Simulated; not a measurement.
# Angle-resolved view of the (110) face of zinc-blende GaP (10-atom slab), part 2 of 3

Wanted: the bands by layer, the work function or ionisation potential, and valence spectra of the (110) face of zinc-blende GaP (10-atom slab).

DFT, PBEsol, plane-wave PAW, scalar-relativistic; PAW set soft_1.

So far, gap on the k-mesh (eV): step 2 (relaxation) 0.887.

## 3. Layer-resolved bands, DOS and potential (continued)

A(k,E), total over k along the path and E. Zero: valence-band maximum.

Ten even steps from '_' (0.12 eV⁻¹) to '@' (7.12 eV⁻¹), each cell a mean:
```
----::::::--++==++++****++==----++##**++++++++++--::--++==--
------====++++++++++==----==++++++**==------==++++==....::--
------================--==========------====----::::--------
::--==--==++**==----::----::....--======--::::----====--::::
==------::----==--====++======--------::------------==++====
::::::::--::::--==========--======::..::::..____..::....::::
::::--::________..::....::::::..__________........::----::::
::..__________________________________________________....::
________________....________________________________________
______......--==******==--::......::..................______
::::::::::--====------++########++++==--====------------::::
------==------::::..::--++##@@@@##++****==------------------
++==============++++++======----**==..::----==++++++==--==++
==++++============------::..____..++++::--==--::::--========
--::::::====++==--------::......____--==::..--==++++++++==--
::----====--::......::::........::..__..----::..........::::
____::::::..........______..::::::--::______________________
__..::............................::--::____________________
--::......____________......______..::====..__________..::--
====--::............::------------------++**==----==++**++++
::::::::::............____________________::==++++++==::::::
____________________________________________......__________
```
Columns: k along the path (Å⁻¹) from 0 to 2.78; rows upwards: E (eV) from -7.26 to 5.04.

A(k,E), top over k along the path and E. Zero: valence-band maximum.

Ten even steps from '_' (0.04 eV⁻¹) to '@' (2.41 eV⁻¹), each cell a mean:
```
----::::::--++++++++++++++==----++**++++++++====--::--++==--
------====++==++++==------======++**++----::--====--....::--
------==========----========++++==--::----==----::::--------
::--====++****==----::----::..::========--::----======--::::
==--::--::--==++====++++++++====----------====------========
::::::::--::::--++++++====--======::::::::....__..::....::::
------::..______..::....::::::::__________..::::::::--------
::..__________________________________________________..::::
________________....________________________________________
______....::--==******++--::....::::::::................____
------------====----==++##%%%%%%**++========----------------
--==========--::::::::==++##@@@@##++++++========----========
++++========++++****++++==------++==..::----==++++++======++
----------========--::::::..____..==++----==--::::::--------
::::..::======--::----::::......____--==::..::======++==--::
::::--==----..........::........::..__..::--::..........::::
____::::::..........______..::::::--::______________________
__..::......................::::::::----____________________
--::......____________......______....====..__________..::--
++==--::::::::::::::::::::::::::::::::--++**==----==++****++
::::::::..............____________________::==++++++==::::::
______________________________________________....__________
```
Columns: k along the path (Å⁻¹) from 0 to 2.78; rows upwards: E (eV) from -7.26 to 5.04.

A(k,E), middle over k along the path and E. Zero: valence-band maximum.

Ten even steps from '0' (0.04 eV⁻¹) to '9' (2.25 eV⁻¹), each cell a mean:
```
221122434456643468666676534432
332346556643345555433358862123
322444564433334433344542234433
235345543333221124543222234321
543422232344333232212222233555
332121123233333431011000011123
112100001211122100000011111111
110000000000000000000000000011
000000001100000000000000000000
000011245554211111110001000000
111112332334666554322222221111
222233321112469975664321112222
433434323334454574124434443334
788654344433310015423443346776
532344543343211100352235666655
233444221121101121013432211122
002221112100011112100000000000
011111111111011111210000000000
311110000001111111243100000123
443111111124444444446643345654
223332222220000000001344554322
000000000000000000000011100000
```
Columns: k along the path (Å⁻¹) from 0 to 2.78; rows upwards: E (eV) from -7.26 to 5.04.

Peaks of A(k,E) at the labelled points: for each region the eleven nearest the zero at most, each over 6 % of that point's highest, and the highest may be left out; weight and spread sum the levels within three half widths or 0.3 eV, so near peaks share levels. Peaks of the spectral function, the first 40 of 131 rows:

```tsv
point	weight on	E (eV)	A (1/eV)	weight near the peak	rms spread of levels (eV)
X	total	-3.52	3.193	2	0.111
X	total	-3.36	3.356	3	0.245
X	total	-2.96	3.08	3	0.334
X	total	-2.46	4.421	2	0.054
X	total	-1.82	5.373	3	0.091
X	total	-1.14	2.818	2	0.22
X	total	-0.7	2.588	2	0.22
X	total	0.88	2.452	1	0
X	total	1.44	2.655	1	0
X	total	1.9	2.727	1	0
X	total	2.62	4.216	3	0.147
X	top	-3.36	1.189	0.852	0.196
X	top	-2.98	0.581	0.523	0.159
X	top	-2.44	1.131	0.487	0.054
X	top	-1.82	2.093	1.138	0.085
X	top	-1.14	1.28	0.906	0.22
X	top	-0.7	1.09	0.906	0.22
X	top	0.88	0.925	0.376	0
X	top	1.44	1.146	0.459	0
X	top	1.9	0.817	0.28	0
X	top	2.64	1.218	0.952	0.155
X	top	2.82	1.278	0.952	0.155
X	middle	-3.54	1.008	0.523	0.107
X	middle	-3.34	0.944	1.267	0.262
X	middle	-2.96	1.905	1.496	0.279
X	middle	-2.48	2.148	1.013	0.054
X	middle	-1.7	1.258	0.712	0.1
X	middle	-0.7	0.404	0.184	0.169
X	middle	0.88	0.581	0.239	0
X	middle	1.46	0.357	0.516	0.166
X	middle	1.9	1.083	0.437	0
X	middle	2.6	1.765	1.079	0.118
X	middle	3.62	0.803	0.593	0.157
Γ	total	-2.78	3.186	3	0.274
Γ	total	-2.44	3.515	3	0.24
Γ	total	-2.2	3.665	4	0.254
Γ	total	-1.86	4.847	3	0.165
Γ	total	-1.02	2.793	1	0
Γ	total	-0.38	5.906	4	0.18
Γ	total	-0.04	3.236	3	0.163
```

The DOS has structure finer than the step of the table below, so its rows give means over 1 eV, whole bins alone (the curve runs from -16.6 to 4.82 eV). Peaks (eV: height): total -14.5: 129; P 3p -6.0: 3.49, -2.8: 4.14, -1.8: 5.48, -0.5: 6.05; Ga 4p -1.9: 2.35, 2.0: 2.76, 4.0: 2.65, 4.5: 4.35; P 3s -10.1: 3.30, -9.7: 3.45, -9.3: 3.49, 3.0: 0.806; Ga 4s -10.1: 1.07, -6.0: 3.09, 3.1: 2.17, 4.0: 1.01.

The DOS by E, zero at the valence-band maximum; means over each step; values in states/eV/cell:

```tsv
E (eV)	total	P 3p	Ga 4p	P 3s	Ga 4s	Ga 3d
-16	0	0	0	0	0	0
-15	22.2	0.0607	0.0421	0.169	0.0143	21.9
-14	27.8	0.0751	0.0195	0.0609	0.00492	27.6
-13	0	0	0	1.6e-5	1.4e-5	0
-12	0.799	0.0284	0.126	0.360	0.267	0.0134
-11	2.31	0.112	0.514	1.06	0.552	0.0598
-10	4.91	0.169	1.24	2.64	0.702	0.147
-9	1.98	0.0424	0.563	1.20	0.108	0.0560
-8	0	0	0	0	0	0
-7	0.307	0.135	0.0363	0.0103	0.122	6.8e-4
-6	5.30	2.27	0.522	0.370	2.08	0.0189
-5	2.18	0.922	0.260	0.293	0.674	0.0120
-4	2.23	1.11	0.514	0.241	0.336	0.0107
-3	5.61	3.30	1.70	0.220	0.315	0.0206
-2	6.74	4.36	1.91	0.167	0.213	0.0274
-1	6.17	4.62	1.19	0.195	0.0753	0.0291
0	1.48	1.24	0.159	0.0388	0.0126	0.00904
1	0.574	0.0724	0.375	0.0554	0.0399	0.00114
2	3.97	0.826	1.87	0.288	0.710	0.00729
3	6.52	2.18	1.57	0.570	1.51	0.0106
4	5.58	1.28	2.33	0.467	0.666	0.00473
```

Sums over each group's atoms; a table of it gives point samples, which can step over narrow peaks. DOS of the group against E, zero at the valence-band maximum; 7 of 20 lines; values in states/eV:

```tsv
E (eV)	other layers: P 3p	layer 3: P 3p	layer 2: P 3p	layer 1: P 3p	other layers: Ga 4p	other layers: P 3s	other layers: Ga 4s
-16	0	0	0	0	0	0	0
-15	9.5e-4	3.2e-5	4.8e-4	4.7e-4	7.9e-4	0.00513	7.0e-4
-14	0.00137	0.00110	8.8e-4	4.9e-4	2.7e-4	3.1e-4	5.6e-5
-13	0	0	0	0	0	0	0
-12	0.0106	0.00470	0.00520	0.00540	0.0450	0.139	0.112
-11	0.0490	0.0402	0.0276	0.0214	0.217	0.526	0.278
-10	0.0767	0.0214	0.0420	0.0347	0.480	0.997	0.340
-9	0.00710	0.00178	0.00212	0.00498	0.151	0.308	0.0150
-8	0	0	0	0	0	0	0
-7	0.00738	0.00903	0.00426	0.00312	0.00494	8.9e-4	0.00437
-6	1.21	0.782	0.810	0.402	0.280	0.251	1.26
-5	0.501	0.119	0.323	0.178	0.117	0.122	0.359
-4	0.350	0.264	0.178	0.172	0.177	0.134	0.187
-3	1.20	0.749	0.721	0.479	0.589	0.102	0.125
-2	1.79	0.891	0.911	0.881	0.816	0.0610	0.0867
-1	1.73	0.612	0.523	1.20	0.436	0.0830	0.0240
0	0.0762	0.0484	0.0471	0.0292	0.0118	9.0e-4	3.6e-4
1	0.0137	5.4e-5	0.00767	0.00601	0.0699	0.0158	0.00165
2	0.417	0.105	0.244	0.173	1.07	0.132	0.311
3	1.13	0.465	0.340	0.794	0.718	0.207	0.789
4	0.532	0.376	0.245	0.287	1.05	0.280	0.269
```

Simulated valence spectra by photon energy, shown to 13 eV, since a deeper line would dwarf them at some energies; the 100 % can be that line's tail at the edge; this run's widths, added to any smearing of the DOS itself: Gaussian 0.2 eV, Lorentzian 0.2 eV plus 0.08 an eV of depth. Intensity against binding energy, zero at the valence-band maximum; values in % of the maximum within 13 eV:

```tsv
binding energy (eV)	21.2 eV	40.8 eV	250 eV	1486.7 eV	5414.7 eV
-1.0	2.78	3.90	1.58	2.08	1.99
-0.5	4.87	5.94	1.97	2.71	2.68
0.0	16.0	16.4	3.79	5.45	5.42
0.5	79.5	79.7	13.9	20.9	21.5
1.0	82.6	78.2	13.7	22.5	25.0
1.5	98.0	85.2	15.3	27.1	32.3
2.0	89.1	74.3	13.9	26.5	34.2
2.5	74.9	60.7	12.0	24.2	33.3
3.0	67.2	58.6	11.5	24.8	38.2
3.5	50.4	47.7	9.77	21.7	36.0
4.0	28.2	35.4	7.53	18.2	35.1
4.5	20.7	32.3	7.14	18.1	38.5
5.0	22.9	38.3	8.31	22.6	51.8
5.5	27.1	44.6	9.71	27.8	67.0
6.0	34.9	57.0	12.1	36.7	93.1
6.5	21.2	36.4	9.32	24.6	58.3
7.0	8.67	19.3	7.04	13.6	25.1
7.5	5.10	16.2	7.07	11.6	17.0
8.0	4.66	19.0	8.11	13.2	18.2
8.5	6.41	28.9	10.3	18.7	27.5
9.0	12.5	55.9	14.8	33.0	55.1
9.5	19.6	85.1	20.3	50.4	89.6
10.0	20.2	88.4	23.3	56.0	99.7
10.5	15.8	74.9	24.8	51.6	85.5
11.0	10.3	63.2	27.6	47.6	68.8
11.5	-	56.9	33.3	47.0	54.0
12.0	-	57.6	43.9	52.0	42.4
12.5	-	69.8	64.1	67.4	36.4
```

Maxima picked by a test of local sharpness, so broad peaks and shoulders can be missing; peaks within 0.45 eV of a curve's cut are left out. Valence peaks, by row:

```tsv
photon energy (eV)	binding energy (eV)	height (% of the maximum within 13 eV)	main shell	its share (%)
21.2	9.806	20.71	Ga 4p	60.22
21.2	5.956	35.17	P 3p	76.38
21.2	1.656	100	P 3p	72.03
21.2	0.6056	83.38	P 3p	85.1
40.8	14.51	532.4	Ga 3d	98.74
40.8	9.806	89.66	P 3s	73.36
40.8	5.956	57.34	P 3p	39.54
40.8	2.756	61.23	P 3p	69.01
40.8	1.606	85.74	P 3p	78.78
40.8	0.6056	83.77	P 3p	81.74
250	14.46	557	Ga 3d	99.86
250	6.006	12.1	Ga 3d	34.7
250	1.656	15.47	P 3p	71.36
250	0.6056	14.42	P 3p	75.78
1487	14.46	538.8	Ga 3d	99.36
1487	10.01	56.07	P 3s	54.13
1487	6.006	36.88	Ga 4s	55.12
1487	2.806	25.21	P 3p	33.4
1487	1.706	28.44	P 3p	42.9
1487	0.6556	22.14	P 3p	53.32
5415	14.46	181.2	Ga 3d	95.79
5415	9.956	100	P 3s	66.3
5415	6.006	93.47	Ga 4s	79.42
5415	3.156	38.47	Ga 4s	43.56
5415	1.806	35.59	Ga 4p	31.06
```

From the valence-band maximum. The planar mean, electrostatic potential by z:

z (Å), planar mean, electrostatic potential (eV) and a bar from the least value:
```
      0.0       5.36 ##############################
      0.5       5.36 ##############################
      1.0       5.36 ##############################
      1.5       5.36 ##############################
      2.0       5.36 ##############################
      2.5       5.36 ##############################
      3.0       5.36 ##############################
      3.5       5.36 ##############################
      4.0       5.36 ##############################
      4.5       5.34 ##############################
      5.0       5.28 ##############################
      5.5       4.99 #############################
      6.0       3.82 #########################
      6.5      -0.25 ###########
      7.0      -3.38 
      7.5      -0.20 ###########
      8.0       0.28 #############
      8.5      -2.49 ###
      9.0      -2.72 ##
      9.5      -2.57 ###
     10.0       0.14 ############
     10.5      -1.87 #####
     11.0      -2.38 ###
     11.5      -1.91 #####
     12.0       0.13 ############
     12.5      -2.55 ###
     13.0      -2.72 ##
     13.5      -2.52 ###
     14.0       0.23 ############
     14.5      -0.14 ###########
     15.0      -3.39 
     15.5      -0.34 ##########
     16.0       3.79 #########################
     16.5       4.98 #############################
     17.0       5.27 ##############################
     17.5       5.34 ##############################
     18.0       5.36 ##############################
     18.5       5.36 ##############################
     19.0       5.36 ##############################
     19.5       5.36 ##############################
     20.0       5.36 ##############################
     20.5       5.36 ##############################
     21.0       5.36 ##############################
     21.5       5.36 ##############################
```

Cost of the run (SCF, states at listed k-points and DOS, PBEsol, GaP, 10 atoms, k-mesh 8×6×1, cutoff 420 eV): 1.8 min of wall time on 4 threads of Intel Xeon at 2.50GHz (Skylake/Cascade Lake), shared host.

[end of part 2 of 3]

[Logs are printed without paths, hosts, clocks, repeated set-up lines and the standing remarks that a program may print on its own settings, such as how far it seeks lower states.]

[Hosts, paths, dates, database ids (printed as entryN), source tags and the programs' standing remarks are cut or masked in the printed files.]

[Maps of the electrostatic potential energy from the program leave out the sawtooth potential of an applied field or a dipole correction, so their vacuum need not be flat; work functions include it.]
